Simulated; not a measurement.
# Pd(100) / 3 layers LiF / Au(100) under bias, part 2 of 2

Aim: the current through Pd(100) / 3 layers LiF / Au(100) against voltage, with the density solved under bias.

unnamed code; plane-wave DFT, PBE+D3(BJ), PAW files; relaxation of a short slab with its lowest layers held; PAW set soft_1 (the session's first sound run).

So far. Step 2 (Relaxing the junction's middle): The largest force component on a free atom ends at 0.022 eV/Å, under the tolerance of 0.03, after 6 steps.

## Step 3: The bias sweep

Bulk layers are now laid under and over the relaxed middle, so that the leads repeat exactly. The density is solved on a 7×7 mesh with one point along the slab's normal, since vacuum closes the cell; the transmission takes a finer 20×20 mesh, because tunnelling weighs small parts of the zone. The current is taken at 300 K, and the energy step of 0.036 eV resolves that Fermi function; the density is filled with the wider smearing of 0.1 eV, which the coarser mesh needs. The outer part of each lead acts as a reservoir. Both signs of the bias are run because the two electrodes differ.

This step: plane-wave DFT, PBE, PAW files; density and current solved under bias between two reservoirs (Landauer), middle relaxed in a short slab, bulk layers laid on; PAW set soft_1.

System of this step: Pd(100) / 3 layers LiF / Au(100). The cell holds 30 atoms: 13 Pd, 3 F, 3 Li and 11 Au. Cell: a = 2.751 Å, b = 2.751 Å, c = 69.353 Å, α = 90.0°, β = 90.0°, γ = 90.0°. It derives from LiF and Au and Pd. Regions: left lead, 13 atoms (13 Pd); barrier, 6 atoms (3 F and 3 Li); right lead, 11 atoms (11 Au). Vacuum lies along c.

File input.yaml:

```yaml
crystal:
  lattice:
    - [2.7505039575, 0.0, 0.0]
    - [0.0, 2.7505039575, 0.0]
    - [0.0, 0.0, 69.3528762358]
  atoms:
    - { symbol: Pd, position: [0.0, 0.0, 0.1009330886] }
    - { symbol: Pd, position: [0.5, 0.5, 0.1289766263] }
    - { symbol: Pd, position: [0.0, 0.0, 0.157020164] }
    - { symbol: Pd, position: [0.5, 0.5, 0.1850637017] }
    - { symbol: Pd, position: [0.0, 0.0, 0.2131072394] }
    - { symbol: Pd, position: [0.5, 0.5, 0.2411507771] }
    - { symbol: Pd, position: [0.0, 0.0, 0.2691943148] }
    - { symbol: Pd, position: [0.5, 0.5, 0.2972378525] }
    - { symbol: Pd, position: [0.0, 0.0, 0.3252813903] }
    - { symbol: Pd, position: [0.5, 0.5, 0.353324928] }
    - { symbol: Pd, position: [0.0, 0.0, 0.3813684657] }
    - { symbol: Pd, position: [0.5, 0.5, 0.4094001984] }
    - { symbol: Pd, position: [0.0, 0.0, 0.4375329937] }
    - { symbol: F, position: [0.0, 0.0, 0.474518475] }
    - { symbol: Li, position: [0.5, 0.5, 0.4749717706] }
    - { symbol: F, position: [0.5, 0.5, 0.5039305558] }
    - { symbol: Li, position: [0.0, 0.0, 0.5046701097] }
    - { symbol: F, position: [0.0, 0.0, 0.5334854613] }
    - { symbol: Li, position: [0.5, 0.5, 0.5339897434] }
    - { symbol: Au, position: [0.0, 0.0, 0.5760606564] }
    - { symbol: Au, position: [0.5, 0.5, 0.6081861306] }
    - { symbol: Au, position: [0.0, 0.0, 0.6405062174] }
    - { symbol: Au, position: [0.5, 0.5, 0.6728263041] }
    - { symbol: Au, position: [0.0, 0.0, 0.7051463909] }
    - { symbol: Au, position: [0.5, 0.5, 0.7374664776] }
    - { symbol: Au, position: [0.0, 0.0, 0.7697865644] }
    - { symbol: Au, position: [0.5, 0.5, 0.8021066512] }
    - { symbol: Au, position: [0.0, 0.0, 0.8344267379] }
    - { symbol: Au, position: [0.5, 0.5, 0.8667468247] }
    - { symbol: Au, position: [0.0, 0.0, 0.8990669114] }
kpoints:
  mp_grid: { grid: [7, 7, 1] }
hamiltonian:
  xc: pbe
  pseudopotentials: { kind: paw, paw: { folder: soft_1 } }
scf:
  occupations: { method: fermi_dirac, width: 0.1 }
  max_iter: 80
output:
  current_voltage:
    leads: [[4, 6], [25, 27]]
    bias: [0.5, -0.5, 1.0, -1.0]
    kmesh: [20, 20]
    de: 0.036
    electrode_ends: [12, 19]
  write_potential: true
  write_density: true
  volumetric_format: npy
  elf: true
```

Started as:

```
dft run input.yaml --threads 4 --pin off --max-ram 15360MiB --backend cpu --events-out ev --progress --plain --runs-dir out
```

Numbers of over 12 decimals in the logs are rounded to 6 here.

The log of the run:

```text
[...]
Crystal: 30 atoms, lattice volume = 524.673 Å³
Basis set: ecut = 420 eV, 10475 PW (Γ)
Bands: 284, of which v1, the nominal top of the filled ones, is band 237 counted from 1 (236 counted from 0)
Symmetry: 8 space group operations
[...]
k-points: 10 of 49
[...]
SCF iter   1: F=—  HF=-238383.077231 eV  |F-HF|=—  |Δ(HF+E_count)|=         —  Δρ=1.47e-1  dr2=4.30e3  ethr=3.10e-3  ⟨swp⟩=6.1  Hψ=10573  notcnv=0  defer=106
[...]
SCF iter  15: F=-238356.872158 eV  HF=-238356.872158 eV  |F-HF|=8.54e-8  |Δ(HF+E_count)|=   5.18e-9  Δρ=2.24e-6  dr2=9.21e-8  ethr=2.11e-11  ⟨swp⟩=13.9  Hψ=13491  notcnv=0
SCF 1 converged in 15 iterations: F = -238356.872158 eV  dr2 = 9.21e-8
[...]
bias +0 V, iteration  1: dr2 2.90e-1 eV, mean Fermi level 13.9810 eV
bias +0 V, iteration  2: dr2 2.33e-2 eV, mean Fermi level 13.9777 eV
bias +0 V, iteration  3: dr2 4.54e-3 eV, mean Fermi level 13.9822 eV
bias +0 V, iteration  4: dr2 8.34e-4 eV, mean Fermi level 13.9809 eV
bias +0 V, iteration  5: dr2 3.14e-4 eV, mean Fermi level 13.9815 eV
bias +0 V, iteration  6: dr2 6.44e-5 eV, mean Fermi level 13.9814 eV
bias +0 V, iteration  7: dr2 1.07e-5 eV, mean Fermi level 13.9813 eV
bias +0 V, iteration  8: dr2 8.81e-7 eV, mean Fermi level 13.9813 eV
bias +0 V, iteration  9: dr2 1.83e-7 eV, mean Fermi level 13.9813 eV
bias +0 V, iteration 10: dr2 7.92e-8 eV, mean Fermi level 13.9813 eV
bias +0.5 V, iteration  1: dr2 2.78e2 eV, mean Fermi level 13.8003 eV
bias +0.5 V, iteration  2: dr2 1.93e1 eV, mean Fermi level 13.9055 eV
bias +0.5 V, iteration  3: dr2 4.63e-1 eV, mean Fermi level 13.9665 eV
bias +0.5 V, iteration  4: dr2 1.12e-2 eV, mean Fermi level 13.9746 eV
bias +0.5 V, iteration  5: dr2 1.17e-4 eV, mean Fermi level 13.9772 eV
bias +0.5 V, iteration  6: dr2 2.33e-5 eV, mean Fermi level 13.9772 eV
bias +0.5 V, iteration  7: dr2 2.43e-5 eV, mean Fermi level 13.9773 eV
bias +0.5 V, iteration  8: dr2 5.65e-6 eV, mean Fermi level 13.9774 eV
bias +0.5 V, iteration  9: dr2 1.09e-6 eV, mean Fermi level 13.9774 eV
bias +0.5 V, iteration 10: dr2 1.67e-7 eV, mean Fermi level 13.9774 eV
bias +0.5 V, iteration 11: dr2 2.99e-8 eV, mean Fermi level 13.9774 eV
bias -0.5 V, iteration  1: dr2 8.85e-4 eV, mean Fermi level 13.9847 eV
bias -0.5 V, iteration  2: dr2 1.86e-3 eV, mean Fermi level 13.9856 eV
bias -0.5 V, iteration  3: dr2 1.62e-4 eV, mean Fermi level 13.9853 eV
bias -0.5 V, iteration  4: dr2 1.07e-4 eV, mean Fermi level 13.9857 eV
bias -0.5 V, iteration  5: dr2 3.02e-5 eV, mean Fermi level 13.9855 eV
bias -0.5 V, iteration  6: dr2 1.03e-5 eV, mean Fermi level 13.9855 eV
bias -0.5 V, iteration  7: dr2 2.37e-6 eV, mean Fermi level 13.9855 eV
bias -0.5 V, iteration  8: dr2 1.86e-6 eV, mean Fermi level 13.9855 eV
bias -0.5 V, iteration  9: dr2 4.85e-7 eV, mean Fermi level 13.9855 eV
bias -0.5 V, iteration 10: dr2 8.08e-8 eV, mean Fermi level 13.9855 eV
bias +1 V, iteration  1: dr2 8.64e-3 eV, mean Fermi level 13.9740 eV
bias +1 V, iteration  2: dr2 2.43e-3 eV, mean Fermi level 13.9726 eV
bias +1 V, iteration  3: dr2 4.22e-4 eV, mean Fermi level 13.9735 eV
bias +1 V, iteration  4: dr2 6.48e-5 eV, mean Fermi level 13.9736 eV
bias +1 V, iteration  5: dr2 7.96e-6 eV, mean Fermi level 13.9738 eV
bias +1 V, iteration  6: dr2 1.78e-6 eV, mean Fermi level 13.9737 eV
bias +1 V, iteration  7: dr2 1.53e-6 eV, mean Fermi level 13.9737 eV
bias +1 V, iteration  8: dr2 3.04e-7 eV, mean Fermi level 13.9737 eV
bias +1 V, iteration  9: dr2 5.87e-8 eV, mean Fermi level 13.9737 eV
bias -1 V, iteration  1: dr2 3.30e-3 eV, mean Fermi level 13.9881 eV
bias -1 V, iteration  2: dr2 5.64e-3 eV, mean Fermi level 13.9897 eV
bias -1 V, iteration  3: dr2 2.66e-4 eV, mean Fermi level 13.9891 eV
bias -1 V, iteration  4: dr2 4.07e-4 eV, mean Fermi level 13.9897 eV
bias -1 V, iteration  5: dr2 1.22e-4 eV, mean Fermi level 13.9894 eV
bias -1 V, iteration  6: dr2 6.26e-5 eV, mean Fermi level 13.9894 eV
bias -1 V, iteration  7: dr2 4.04e-5 eV, mean Fermi level 13.9894 eV
bias -1 V, iteration  8: dr2 5.01e-6 eV, mean Fermi level 13.9894 eV
bias -1 V, iteration  9: dr2 2.12e-6 eV, mean Fermi level 13.9893 eV
bias -1 V, iteration 10: dr2 4.80e-7 eV, mean Fermi level 13.9893 eV
bias -1 V, iteration 11: dr2 6.16e-9 eV, mean Fermi level 13.9893 eV
transmission: 297 of 2970 steps passed
transmission: 597 of 2970 steps passed
[...]
transmission: 2970 of 2970 steps passed
[...]
SCF converged after 15 iterations
Free energy (F): -238356.872158 eV
[...]
Internal energy: -238355.931525 eV  (E = F + TS)
E sigma→0 (E₀):  -238356.401841 eV
Entropy (-TS):   -0.940632 eV (-31.354 meV/atom)
Fermi energy:    13.975017 eV
[...]
--- Band table (eV; the first three rows and the last of 10) ---
  k-point 0: bands = [... 233 lower, 13.2592, 13.3592, 13.4456, 13.4973, 13.5950, 13.5950, 13.6278, 13.7442, ... 43 higher]
  k-point 1: bands = [... 233 lower, 13.1904, 13.1933, 13.3299, 13.4019, 13.4062, 13.4439, 13.5598, 13.6313, ... 43 higher]
  k-point 2: bands = [... 233 lower, 13.2926, 13.3377, 13.5516, 13.5674, 13.7039, 13.7523, 13.7542, 13.8345, ... 43 higher]
  k-point 9: bands = [... 233 lower, 15.8324, 16.4101, 16.5114, 16.9558, 17.1742, 17.1841, 17.6460, 17.6617, ... 43 higher]
--- Current–voltage curve ---
  leads      : [4, 6] from 7.00 to 30.34 and [25, 27] from 42.18 to 62.35 Å, reservoirs outside 21.86 and 49.52
  electrodes : end at 30.34 and 39.95 Å
  density    : 325 bands, filled at a thermal energy of 1.000e-1 eV; current at 300 K
  bias (V)   current (A)   every other point   every other energy   edges, levels   drop (V)   electrons moved   misfit (meV)   iterations
        +0      0.0000e0            0.0000e0             0.0000e0        0.0000e0     +0.000            0.00e0          160.3   10
      +0.5     4.3639e-9           4.2183e-9            4.3815e-9       3.3227e-8     +0.498           3.31e-3          158.9   11
      -0.5    -2.3164e-9          -2.2531e-9           -2.3200e-9      1.2499e-11     -0.499          -3.33e-3          162.4   10
        +1     7.9510e-9           7.8292e-9            7.9618e-9       4.3026e-9     +0.997           6.58e-3          159.1   9
        -1    -4.7890e-9          -4.6247e-9           -4.7883e-9      4.8014e-11     -0.999          -6.69e-3          164.5   11
  At 0 V the conductance is 4.5593e-9 S, 6.0267e10 S/m².
```

The job ended after 28 min (4 threads of Intel Xeon Platinum 8488C (Sapphire Rapids), shared host; peak memory 4.5 GiB; 86 min of CPU time).

This run has no spin polarisation although its electron count is odd.

Numbers from this step:

```
free energy                               : -238356.8722 eV
energy at zero smearing                   : -238356.4018 eV
Fermi energy                              : 13.98 eV
conductance at 0 V                        : 6.03e10 S/m²
conductance at 0 V per cell               : 5.88e-5 G₀
current at 0.5 V                          : 4.36e-9 A
voltage drop at 0.5 V                     : 0.4982 V
current at -0.5 V                         : -2.32e-9 A
voltage drop at -0.5 V                    : -0.4994 V
current at 1 V                            : 7.95e-9 A
voltage drop at 1 V                       : 0.9970 V
current at -1 V                           : -4.79e-9 A
voltage drop at -1 V                      : -0.9988 V
cell area                                 : 7.565 Å²
I/V at the lowest positive bias, per cell : 1.13e-4 G₀
```

Cell area 7.565 Å². Table of current through one cell, I by bias:

```csv
bias (V),"current through one cell, I (nA)"
-1.000,-4.79
-0.500,-2.32
0.000,0
0.500,4.36
1.000,7.95
```

Curves for up to five of the biases; the window between the two Fermi levels is ±V/2. Table of transmission per spin, zone mean by energy, zero at the mean Fermi level; read off at these points:

```csv
energy (eV),0 V,0.5 V,-0.5 V,1 V,-1 V
-0.792,-,-,-,7.6e-5,1.4e-4
-0.684,-,-,-,1.0e-4,1.2e-4
-0.576,-,-,-,7.2e-5,8.7e-5
-0.468,-,1.1e-4,1.3e-4,8.1e-5,7.1e-5
-0.324,-,1.4e-4,7.4e-5,1.1e-4,6.9e-5
-0.216,1.2e-4,1.2e-4,6.2e-5,9.9e-5,6.7e-5
-0.108,9.8e-5,1.3e-4,6.1e-5,1.1e-4,6.4e-5
0.000,5.4e-5,1.2e-4,6.0e-5,1.2e-4,6.3e-5
0.108,5.4e-5,1.2e-4,5.8e-5,1.1e-4,5.7e-5
0.216,5.2e-5,5.1e-5,5.7e-5,1.2e-4,5.7e-5
0.324,-,4.8e-5,5.5e-5,1.3e-4,5.3e-5
0.468,-,4.8e-5,4.9e-5,5.4e-5,5.6e-5
0.576,-,-,-,4.2e-5,5.3e-5
0.684,-,-,-,4.3e-5,5.2e-5
0.792,-,-,-,4.3e-5,5.3e-5
```

The open channels of the leads at 0 V, zone mean by energy, zero at the Fermi level:

```csv
energy (eV),channels left,channels right
-0.288,2.31,0.84
-0.252,2.32,0.82
-0.216,2.4,0.82
-0.180,2.45,0.84
-0.144,2.42,0.84
-0.108,2.11,0.82
-0.072,1.85,0.84
-0.036,1.59,0.86
0.000,1.40,0.86
0.036,1.23,0.86
0.072,1.13,0.88
0.108,1.08,0.87
0.144,0.922,0.87
0.180,0.902,0.87
0.216,0.912,0.88
0.252,0.682,0.89
0.288,0.623,0.91
```

The Hartree potential energy less that at 0 V, planar mean by z:

```csv
z (Å),0.5 V (eV),-0.5 V (eV),1 V (eV),-1 V (eV)
0.0,-0.00499,0.00276,-0.0103,0.00671
2.5,0.110,-0.111,0.220,-0.221
5.0,0.221,-0.221,0.441,-0.440
7.5,0.246,-0.246,0.491,-0.491
10.0,0.246,-0.246,0.493,-0.492
12.5,0.246,-0.246,0.492,-0.492
15.0,0.246,-0.246,0.492,-0.492
17.5,0.246,-0.246,0.492,-0.492
20.0,0.245,-0.246,0.490,-0.493
22.5,0.246,-0.246,0.492,-0.492
25.0,0.246,-0.246,0.493,-0.492
27.5,0.246,-0.246,0.493,-0.492
30.0,0.246,-0.246,0.493,-0.492
32.5,0.169,-0.169,0.338,-0.339
35.0,0.0104,-0.0107,0.0200,-0.0224
37.5,-0.149,0.150,-0.299,0.299
40.0,-0.251,0.252,-0.502,0.504
42.5,-0.253,0.254,-0.506,0.507
45.0,-0.254,0.255,-0.508,0.509
47.5,-0.253,0.254,-0.506,0.508
50.0,-0.252,0.253,-0.504,0.506
52.5,-0.252,0.253,-0.505,0.506
55.0,-0.253,0.254,-0.507,0.508
57.5,-0.255,0.254,-0.510,0.508
60.0,-0.253,0.254,-0.507,0.508
62.5,-0.253,0.254,-0.506,0.508
65.0,-0.204,0.201,-0.406,0.402
67.5,-0.0904,0.0874,-0.181,0.176
```

Valence density in the ca plane at fractional y = 0.000, with atoms of Pd and F and Li and Au within 0.2 Å of it. It is the smooth field of the valence electrons, not physical close to the nuclei.

Values in e/Å³, 5 rows by 16 columns, each cell a mean:
```
 6  0  5  1  2  0  4  1  1  8  2  0  0  4  6  0
 1  0  0  0  0  0  0  0  0  1  0  0  0  1  1  0
 0  0  0  0  0  0  0  0  0  0  0  0  0  0  0  0
 2  0  1  0  0  0  1  0  0  3  1  0  0  1  2  0
 8  0  7  1  4  1  7  2  1 10  3  0  0  5  9  0
```
Columns run along c (16.0 Å, from fractional 0.44 to 0.67 of the cell), rows up along a (2.8 Å). Atoms in or near the plane, at fractional coordinates: F at (0.47, 0.00), Li at (0.50, 0.00), F at (0.53, 0.00), Au at (0.58, 0.00), Au at (0.64, 0.00).

Electrostatic potential energy in the ca plane at fractional y = 0.000, with atoms of Pd and F and Li and Au within 0.2 Å of it. With pseudopotentials it is smooth inside the atoms' cores, unlike the true potential.

Ten even steps from '0' (-42 eV) to '9' (18 eV), each cell a mean:
```
89999720016999996100279952269864489732599973
99999852248999998422589986699987799976899986
99999987789999999877899999999999999999999998
99999999999999999999999999999999999999999999
99999998899999999988999999999999999999999999
99999974468999998644799998899998899988999997
99999830027999997200389973479975689843699984
89999720015999996100179941159852479621499973
```
Columns run along c (16.0 Å, from fractional 0.34 to 0.57 of the cell; values clipped at the 3rd and 97th percentile), rows up along a (2.8 Å). Atoms in or near the plane, at fractional coordinates: Pd at (0.38, 0.00), Pd at (0.44, 0.00), F at (0.47, 0.00), Li at (0.50, 0.00), F at (0.53, 0.00).

ELF in the ca plane at fractional y = 0.000, with atoms of Pd and F and Li and Au within 0.2 Å of it. It is the smooth field of the valence electrons, not physical close to the nuclei.

Ten even steps from '0' (0.17 × 1e-1) to '9' (9.54 × 1e-1), each cell a mean:
```
11342343111124323411587773058305877740145665
11234432111123434310478751001003788620134554
12123221211112232210135420000001344300123332
12211122211221122110000000000000000000122222
12222212211121122110012200000000122100122222
11234322111112333210267641000002677510133443
11343342111123433411587872025105878730135555
12432243111124322411675773079506856840245775
```
Columns run along c (16.0 Å, from fractional 0.36 to 0.59 of the cell), rows up along a (2.8 Å). Atoms in or near the plane, at fractional coordinates: Pd at (0.38, 0.00), Pd at (0.44, 0.00), F at (0.47, 0.00), Li at (0.50, 0.00), F at (0.53, 0.00), Au at (0.58, 0.00).

The biased cycles converged, and the potential of a lead differs from one period to the next by at most 165 meV, more than the few hundredths of an eV wanted.

By hand: at 1 V the transmission averages 1.0e-4 per spin between −V/2 and V/2, so I ≈ G0 T V = 7.748×10⁻⁵ S × 1.0e-4 × 1 V = 8.0e-9 A, against 8.0e-9 A from the program's sum.

## Step 4: Differences of the sweep

This step: plane-wave DFT, PBE, PAW files; density and current solved under bias between two reservoirs (Landauer), differences of the sweep; PAW set soft_1.

dI/dV by differences against bias:

```csv
bias (V),dI/dV by differences (G0 a cell)
-0.750,6.4e-5
-0.250,6.0e-5
0.250,1.1e-4
0.750,9.3e-5
```

Rectification, by row:

```csv
|V| (V),I(+V) / |I(-V)|
0.5,1.884
1,1.66
```

## Step 5: What came out

| Quantity | Value |
| --- | --- |
| conductance at 0 V | 6.0e10 S/m² |
| current density at -1 V | -6.33e10 A/m² |
| current density at -0.5 V | -3.06e10 A/m² |
| current density at 0.5 V | 5.77e10 A/m² |
| current density at 1 V | 1.05e11 A/m² |
| voltage drop at 1 V | 0.997 V |

The junction passes 1.1e11 A/m² at 1 V and has a conductance of 6.0e10 S/m² at 0 V. With 5.9e-5 G0 per surface cell the junction is in the tunnelling regime. 99.7 % of the bias falls between the cuts in the two leads at 1 V, the rest at the reservoirs. From 0.5 to 1 V in size, I/V changes by a factor of 0.91 on the positive branch (near linear) and 1.0 on the negative one (near linear). The conductance at 0 V is 0.52 times I/V at 0.5 V: the 0 V transmission averaged over ±0.25 eV is 7.3e-5; the step from there to 1.1e-4 is the change of the transmission under bias. At ±1 V the current is 1.7 times larger when the lower lead has the higher Fermi level, and the half mesh gives the same sense (1.7). The leads' potential fails to repeat by up to 165 meV, more than the few hundredths of an eV wanted. The program's estimate of what unresolved edges and levels may hide is 7.6 times the current at worst; it passes a fifth at 0.5 and 1 V, so those currents, and ratios taken from them, are uncertain by as much. On every other k-point the current differs by up to 3.4 % (at -1 V), a sign, though no proof, that the mesh serves. A semilocal functional makes the barrier's gap too small, which is expected to leave the current too high. Spin-orbit coupling is left out, which matters for Au. The LiF is strained by -3.4 % in plane. Au(100) is compressed by 4.6 % in plane to fit Pd(100), at its own atomic volume.

[Logs are printed without paths, hosts, clocks, repeated set-up lines and the standing remarks that a program may print on its own settings, such as how far it seeks lower states.]

[Hosts, paths, dates, database ids (printed as entryN), source tags and the programs' standing remarks are cut or masked in the printed files.]
